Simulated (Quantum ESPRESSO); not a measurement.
# The valence band of AlV2C as photoemission sees it

What would valence photoemission of AlV2C look like, and what sets its shape?

Method: DFT, LDA, plane waves, ultrasoft GBRV pseudopotentials, scalar-relativistic, in the first sound run; inputs show where later runs differ, in Quantum ESPRESSO 7.5.

**1. The starting structure**

Symmetry: P6_3/mmc, No. 194, hexagonal system. Conventional cell: a = 2.888 Å, b = 2.888 Å, c = 13.105 Å, α = 90.00°, β = 90.00°, γ = 120.00°. Nearest to V lie 3 C at 2.02 Å and 3 Al at 2.72 Å. Nearest to Al lie 6 V at 2.72 Å and 6 Al at 2.89 Å. C has 6 V at 2.02 Å nearest. Farther neighbours are not listed.

As a file:

```cif
data_structure
_symmetry_space_group_name_H-M 'P6_3/mmc'
_symmetry_Int_Tables_number 194
_cell_length_a 2.8876
_cell_length_b 2.8876
_cell_length_c 13.1048
_cell_angle_alpha 90.000
_cell_angle_beta 90.000
_cell_angle_gamma 120.000
_cell_volume 94.63
loop_
_atom_site_label
_atom_site_type_symbol
_atom_site_symmetry_multiplicity
_atom_site_Wyckoff_symbol
_atom_site_fract_x
_atom_site_fract_y
_atom_site_fract_z
_atom_site_occupancy
V1 V 4 f 0.33333 0.66667 0.91362 1
Al1 Al 2 c 0.66667 0.33333 0.75000 1
C1 C 2 a 0.00000 0.00000 0.50000 1
```

**2. The base run: self-consistent run**

First the self-consistent run; potential, DOS and bands follow from it in later steps.

Contents of scf.in:

```
&control
  calculation = 'scf'
  prefix = 'pes'
  outdir = './tmp'
  pseudo_dir = './pp'
  tprnfor = .true.
  tstress = .true.
/
&system
  ibrav = 0
  nat = 8
  ntyp = 3
  ecutwfc = 40.0
  ecutrho = 200.0
  occupations = 'smearing'
  nbnd = 55
  smearing = 'fd'
  degauss = 0.00367
  nspin = 2
  starting_magnetization(1) = 0.154
/
&electrons
  conv_thr = 4.8e-08
  mixing_beta = 0.3
  electron_maxstep = 120
/
ATOMIC_SPECIES
V 50.9415 v_lda_v1.4.uspp.F.UPF
Al 26.9815 al_lda_v1.uspp.F.UPF
C 12.0110 c_lda_v1.2.uspp.F.UPF
CELL_PARAMETERS angstrom
 2.887599073 0.000000000 0.000000000
 -1.443799536 2.500734153 0.000000000
 0.000000000 0.000000000 13.104823110
ATOMIC_POSITIONS crystal
V 0.333333333 0.666666667 0.913615780
V 0.666666667 0.333333333 0.086384220
V 0.666666667 0.333333333 0.413615780
V 0.333333333 0.666666667 0.586384220
Al 0.666666667 0.333333333 0.750000000
Al 0.333333333 0.666666667 0.250000000
C 0.000000000 0.000000000 0.500000000
C 0.000000000 0.000000000 0.000000000
K_POINTS automatic
12 12 4 0 0 0
```

Launch:

```
$ OMP_NUM_THREADS=1 mpirun -n 4 pw.x -nk 4 -in scf.in > scf.out
```

What it wrote:

```text
Program PWSCF v.7.5 starts

     This program is part of the open-source Quantum ESPRESSO suite
     for quantum simulation of materials; please cite
         "P. Giannozzi et al., J. Phys.:Condens. Matter 21 395502 (2009);
         "P. Giannozzi et al., J. Phys.:Condens. Matter 29 465901 (2017);
         "P. Giannozzi et al., J. Chem. Phys. 152 154105 (2020);
          URL
     in publications or presentations arising from this work. More details at

     Parallel version (MPI & OpenMP), running on       4 processor cores
     Number of MPI processes:                 4
     Threads/MPI process:                     1

     MPI processes distributed on     1 nodes
     88286 MiB available memory on the printing compute node when the environment starts

     Current dimensions of program PWSCF are:
     Max number of different atomic species (ntypx) = 10
     Max number of k-points (npk) =  40000
     Max angular momentum in pseudopotentials (lmaxx) =  4
     Message from routine setup:
     using ibrav=0 with symmetry is DISCOURAGED, use correct ibrav instead

     K-points division:     npool     =       4
     Subspace diagonalization in iterative solution of the eigenvalue problem:
     a serial algorithm will be used

     G-vector sticks info
     --------------------
     sticks:   dense  smooth     PW     G-vecs:    dense   smooth      PW
     Sum         421     313    109                30519    21627    3871

     Using Slab Decomposition

     bravais-lattice index     =            0
     lattice parameter (alat)  =       5.4568  a.u.
     unit-cell volume          =     638.6048 (a.u.)^3
     number of atoms/cell      =            8
     number of atomic types    =            3
     number of electrons       =        66.00
     number of Kohn-Sham states=           55
     kinetic-energy cutoff     =      40.0000  Ry
     charge density cutoff     =     200.0000  Ry
     scf convergence threshold =      4.8E-08
     mixing beta               =       0.3000
     number of iterations used =            8  plain     mixing
     Exchange-correlation= SLA  PZ   NOGX NOGC
                           (   1   1   0   0   0   0   0)

     celldm(1)=   5.456771  celldm(2)=   0.000000  celldm(3)=   0.000000
     celldm(4)=   0.000000  celldm(5)=   0.000000  celldm(6)=   0.000000

     crystal axes: (cart. coord. in units of alat)
               a(1) = (   1.000000   0.000000   0.000000 )
               a(2) = (  -0.500000   0.866025   0.000000 )
               a(3) = (   0.000000   0.000000   4.538311 )

     reciprocal axes: (cart. coord. in units 2 pi/alat)
               b(1) = (  1.000000  0.577350 -0.000000 )
               b(2) = (  0.000000  1.154701  0.000000 )
               b(3) = (  0.000000 -0.000000  0.220346 )

     PseudoPot. # 1 for V  read from file:
     ./pp/v_lda_v1.4.uspp.F.UPF
     Pseudo is Ultrasoft + core correction, Zval = 13.0
     Generated by new atomic code, or converted to UPF format
     Using radial grid of  853 points,  6 beta functions with:
                l(1) =   0
                l(2) =   0
                l(3) =   1
                l(4) =   1
                l(5) =   2
                l(6) =   2
     Q(r) pseudized with  8 coefficients,  rinner =    1.100   1.100   1.100
                                                       1.100   1.100

     PseudoPot. # 2 for Al read from file:
     ./pp/al_lda_v1.uspp.F.UPF
     Pseudo is Ultrasoft + core correction, Zval =  3.0
     Generated by new atomic code, or converted to UPF format
     Using radial grid of  893 points,  3 beta functions with:
                l(1) =   0
                l(2) =   1
                l(3) =   2
     Q(r) pseudized with  8 coefficients,  rinner =    0.900   0.900   0.900
                                                       0.900   0.900

     PseudoPot. # 3 for C  read from file:
     ./pp/c_lda_v1.2.uspp.F.UPF
     Pseudo is Ultrasoft + core correction, Zval =  4.0
     Generated by new atomic code, or converted to UPF format
     Using radial grid of  721 points,  4 beta functions with:
                l(1) =   0
                l(2) =   0
                l(3) =   1
                l(4) =   1
     Q(r) pseudized with  8 coefficients,  rinner =    1.100   1.100   1.100

     atomic species   valence    mass     pseudopotential
     V                13.00    50.94150     V ( 1.00)
     Al                3.00    26.98150     Al( 1.00)
     C                 4.00    12.01100     C ( 1.00)

     Starting magnetic structure
     atomic species   magnetization
     V               0.154
     Al              0.000
     C               0.000

     24 Sym. Ops., with inversion, found (12 have fractional translation)

   Cartesian axes

     site n.     atom                  positions (alat units)
         1        V      tau(   1) = (  -0.0000000   0.5773503   4.1462727  )
         2        V      tau(   2) = (   0.5000000   0.2886751   0.3920385  )
         3        V      tau(   3) = (   0.5000000   0.2886751   1.8771171  )
         4        V      tau(   4) = (  -0.0000000   0.5773503   2.6611941  )
         5        Al     tau(   5) = (   0.5000000   0.2886751   3.4037334  )
         6        Al     tau(   6) = (  -0.0000000   0.5773503   1.1345778  )
         7        C      tau(   7) = (   0.0000000   0.0000000   2.2691556  )
         8        C      tau(   8) = (   0.0000000   0.0000000   0.0000000  )

     number of k points=    57  Fermi-Dirac smearing, width (Ry)=  0.0037
                       cart. coord. in units 2pi/alat
        k(    1) = (   0.0000000   0.0000000   0.0000000), wk =   0.0017361
        k(    2) = (   0.0000000   0.0000000   0.0550866), wk =   0.0034722
        k(    3) = (   0.0000000   0.0000000  -0.1101731), wk =   0.0017361
        k(    4) = (   0.0000000   0.0962250   0.0000000), wk =   0.0104167
        k(    5) = (   0.0000000   0.0962250   0.0550866), wk =   0.0208333
        k(    6) = (   0.0000000   0.0962250  -0.1101731), wk =   0.0104167
        k(    7) = (   0.0000000   0.1924501   0.0000000), wk =   0.0104167
        k(    8) = (   0.0000000   0.1924501   0.0550866), wk =   0.0208333
        k(    9) = (   0.0000000   0.1924501  -0.1101731), wk =   0.0104167
        k(   10) = (   0.0000000   0.2886751   0.0000000), wk =   0.0104167
        k(   11) = (   0.0000000   0.2886751   0.0550866), wk =   0.0208333
        k(   12) = (   0.0000000   0.2886751  -0.1101731), wk =   0.0104167
        k(   13) = (   0.0000000   0.3849002   0.0000000), wk =   0.0104167
[...]
estimated scf accuracy    <       2.34895681 Ry

     total magnetization       =     2.50 Bohr mag/cell
     absolute magnetization    =     2.98 Bohr mag/cell

     iteration #  2     ecut=    40.00 Ry     beta= 0.30
     Davidson diagonalization with overlap
     ethr =  3.56E-03,  avg # of iterations =  2.3

     total cpu time spent up to now is       16.6 secs

     total energy              =    -616.85111517 Ry
     estimated scf accuracy    <       0.54370542 Ry

     total magnetization       =     2.17 Bohr mag/cell
     absolute magnetization    =     2.77 Bohr mag/cell

     iteration #  3     ecut=    40.00 Ry     beta= 0.30
     Davidson diagonalization with overlap
     ethr =  8.24E-04,  avg # of iterations =  1.8

     total cpu time spent up to now is       22.4 secs

     total energy              =    -616.94671052 Ry
     estimated scf accuracy    <       0.09200642 Ry

     total magnetization       =     1.99 Bohr mag/cell
     absolute magnetization    =     2.55 Bohr mag/cell

     iteration #  4     ecut=    40.00 Ry     beta= 0.30
     Davidson diagonalization with overlap
     ethr =  1.39E-04,  avg # of iterations =  3.1

     total cpu time spent up to now is       28.5 secs

     total energy              =    -616.98271834 Ry
     estimated scf accuracy    <       0.04838209 Ry

     total magnetization       =     1.61 Bohr mag/cell
     absolute magnetization    =     2.12 Bohr mag/cell

     iteration #  5     ecut=    40.00 Ry     beta= 0.30
     Davidson diagonalization with overlap
     ethr =  7.33E-05,  avg # of iterations =  1.9

     total cpu time spent up to now is       34.6 secs

     total energy              =    -616.99800153 Ry
     estimated scf accuracy    <       0.00644371 Ry

     total magnetization       =     0.72 Bohr mag/cell
     absolute magnetization    =     1.04 Bohr mag/cell

     iteration #  6     ecut=    40.00 Ry     beta= 0.30
     Davidson diagonalization with overlap
     ethr =  9.76E-06,  avg # of iterations =  4.3

     total cpu time spent up to now is       41.2 secs

     total energy              =    -617.00033863 Ry
     estimated scf accuracy    <       0.00211582 Ry

     total magnetization       =     0.47 Bohr mag/cell
     absolute magnetization    =     0.69 Bohr mag/cell

     iteration #  7     ecut=    40.00 Ry     beta= 0.30
     Davidson diagonalization with overlap
     ethr =  3.21E-06,  avg # of iterations =  2.4

     total cpu time spent up to now is       47.6 secs

     total energy              =    -617.00139617 Ry
     estimated scf accuracy    <       0.00033182 Ry

     total magnetization       =     0.18 Bohr mag/cell
     absolute magnetization    =     0.29 Bohr mag/cell

     iteration #  8     ecut=    40.00 Ry     beta= 0.30
     Davidson diagonalization with overlap
     ethr =  5.03E-07,  avg # of iterations =  2.3

     total cpu time spent up to now is       54.1 secs

     total energy              =    -617.00194666 Ry
     estimated scf accuracy    <       0.00004483 Ry

     total magnetization       =    -0.03 Bohr mag/cell
     absolute magnetization    =     0.03 Bohr mag/cell

     iteration #  9     ecut=    40.00 Ry     beta= 0.30
     Davidson diagonalization with overlap
     ethr =  6.79E-08,  avg # of iterations =  1.6

     total cpu time spent up to now is       60.1 secs

     total energy              =    -617.00198853 Ry
     estimated scf accuracy    <       0.00000914 Ry

     total magnetization       =     0.03 Bohr mag/cell
     absolute magnetization    =     0.06 Bohr mag/cell

     iteration # 10     ecut=    40.00 Ry     beta= 0.30
     Davidson diagonalization with overlap
     ethr =  1.38E-08,  avg # of iterations =  2.0

     total cpu time spent up to now is       66.4 secs

     total energy              =    -617.00200061 Ry
     estimated scf accuracy    <       0.00000167 Ry

     total magnetization       =     0.00 Bohr mag/cell
     absolute magnetization    =     0.01 Bohr mag/cell

     iteration # 11     ecut=    40.00 Ry     beta= 0.30
     Davidson diagonalization with overlap
     ethr =  2.53E-09,  avg # of iterations =  2.0

     total cpu time spent up to now is       72.7 secs

     total energy              =    -617.00200233 Ry
     estimated scf accuracy    <       0.00000059 Ry

     total magnetization       =    -0.01 Bohr mag/cell
     absolute magnetization    =     0.01 Bohr mag/cell

     iteration # 12     ecut=    40.00 Ry     beta= 0.30
     Davidson diagonalization with overlap
     ethr =  8.88E-10,  avg # of iterations =  2.0

     total cpu time spent up to now is       78.9 secs

     total energy              =    -617.00200312 Ry
     estimated scf accuracy    <       0.00000006 Ry

     total magnetization       =     0.00 Bohr mag/cell
     absolute magnetization    =     0.00 Bohr mag/cell

     iteration # 13     ecut=    40.00 Ry     beta= 0.30
     Davidson diagonalization with overlap
     ethr =  8.90E-11,  avg # of iterations =  2.0

     Magnetic moment per site  (integrated on atomic sphere of radius R)
     atom   1 (R=0.288)  charge=  9.9298  magn=  0.0000
     atom   2 (R=0.288)  charge=  9.9298  magn=  0.0000
     atom   3 (R=0.288)  charge=  9.9298  magn=  0.0000
     atom   4 (R=0.288)  charge=  9.9298  magn=  0.0000
     atom   5 (R=0.388)  charge=  1.5907  magn=  0.0000
     atom   6 (R=0.388)  charge=  1.5907  magn=  0.0000
     atom   7 (R=0.288)  charge=  3.2370  magn= -0.0001
     atom   8 (R=0.288)  charge=  3.2370  magn= -0.0001

     total cpu time spent up to now is       84.9 secs

     End of self-consistent calculation

     Number of k-points >= 100: set verbosity='high' to print the bands.

     the Fermi energy is    13.6342 ev

!    total energy              =    -617.00200316 Ry
     estimated scf accuracy    <          3.0E-09 Ry
     smearing contrib. (-TS)   =      -0.00301515 Ry
     internal energy E=F+TS    =    -616.99898801 Ry

     The total energy is F=E-TS. E is the sum of the following terms:
     one-electron contribution =    -377.03740758 Ry
     hartree contribution      =     216.82469088 Ry
     xc contribution           =     -93.52239334 Ry
     ewald contribution        =    -363.26387798 Ry

     total magnetization       =     0.00 Bohr mag/cell
     absolute magnetization    =     0.00 Bohr mag/cell

     convergence has been achieved in  13 iterations

     Forces acting on atoms (cartesian axes, Ry/au):

     atom    1 type  1   force =     0.00000000    0.00000000    0.02394762
     atom    2 type  1   force =     0.00000000   -0.00000000   -0.02394762
     atom    3 type  1   force =     0.00000000   -0.00000000    0.02394762
     atom    4 type  1   force =    -0.00000000    0.00000000   -0.02394762
     atom    5 type  2   force =     0.00000000   -0.00000000    0.00000000
     atom    6 type  2   force =    -0.00000000    0.00000000   -0.00000000
     atom    7 type  3   force =     0.00000000    0.00000000    0.00000000
     atom    8 type  3   force =     0.00000000    0.00000000    0.00000000

     Total force =     0.047895     Total SCF correction =     0.000120

     Computing stress (Cartesian axis) and pressure

          total   stress  (Ry/bohr**3)                   (kbar)     P=      -86.81
  -0.00055188   0.00000000  -0.00000000          -81.18        0.00       -0.00
   0.00000000  -0.00055188  -0.00000000            0.00      -81.18       -0.00
   0.00000000   0.00000000  -0.00066651            0.00        0.00      -98.05

     XML data file, charge density, pseudopotentials, collected wavefunctions

     Called by init_run:

     Called by electrons:

     Called by c_bands:

     Called by *egterg:

     Called by h_psi:
                                        0.00s GPU  (    1353 calls)

     General routines

     Parallel routines

=------------------------------------------------------------------------------=
   JOB DONE.
=------------------------------------------------------------------------------=
```

Wall time 89 s (4 MPI ranks of Arm Neoverse V2, shared host); 5.9 min of CPU time.

This step gave:

```
free energy  : -8394.7399 eV
Fermi energy : 13.63 eV
pressure     : -8.681 GPa
```

The run ends at a pressure of -8.68 GPa, with forces up to 0.62 eV/Å.

(Continued in part 2 of 19.)

[Logs are printed without paths, hosts, clocks, repeated set-up lines and the standing remarks that a program may print on its own settings, such as how far it seeks lower states.]

[Hosts, paths, dates, database ids (printed as entryN), source tags and the programs' standing remarks are cut or masked in the printed files.]

[Maps of the electrostatic potential energy from the unnamed code leave out the sawtooth potential of an applied field or a dipole correction, so their vacuum need not be flat; work functions include it.]

[Peak lists hold at most the 14 tallest peaks of each spectrum; further lines can be left out.]
